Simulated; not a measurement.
Computed results, one entry a study.

```cif
data_zrses
_symmetry_space_group_name_H-M 'P 1'
_symmetry_Int_Tables_number 1
_cell_length_a 3.7008
_cell_length_b 3.7008
_cell_length_c 21.0491
_cell_angle_alpha 90.000
_cell_angle_beta 90.000
_cell_angle_gamma 120.000
_cell_volume 249.67
loop_
_atom_site_label
_atom_site_type_symbol
_atom_site_fract_x
_atom_site_fract_y
_atom_site_fract_z
_atom_site_occupancy
Se1 Se 0.66667 0.33333 0.42757 1
Zr2 Zr 0.00000 0.00000 0.50588 1
S3 S 0.33333 0.66667 0.57243 1
_calc_subject '1T-ZrSSe monolayer in a perpendicular field'
_calc_method 'plane-wave DFT, PBE-D3(BJ), built-in PAW (set soft_1); PAW set soft_1 (and 1 further level or step)'
_calc_program 'unnamed code'
_calc_settings_of_one_run 'cutoff 420 eV, 12×12×1 k-mesh, smearing width 0.02585 eV, 1 layers, stack 1T-ZrSSe monolayer, PAW set soft 1'
_calc_cost '4 runs, 69 s in all on 2 threads of AMD EPYC 7B13 (Zen 3), shared host (the runs of this entry)'
_calc_notes 'The program’s warnings: xc potential rough in thin density. Semilocal functionals give gaps that are too small, and excitons are not included. Spin-orbit coupling is left out.'
_calc_gap_without_field '0.623 eV'
_calc_ionisation_energy_upper_face '5.77 eV'
_calc_electron_affinity_upper_face '5.14 eV'
_calc_step_between_the_vacuum_levels '-0.0304 eV'
_calc_equivalent_conductor_thickness_atoms_held '4.99 Å'
```

[Logs are printed without paths, hosts, clocks, repeated set-up lines and the standing remarks that a program may print on its own settings, such as how far it seeks lower states.]

[Hosts, paths, dates, database ids (printed as entryN), source tags and the programs' standing remarks are cut or masked in the printed files.]

[Maps of the electrostatic potential energy from the program leave out the sawtooth potential of an applied field or a dipole correction, so their vacuum need not be flat; planar profiles and work functions include it.]
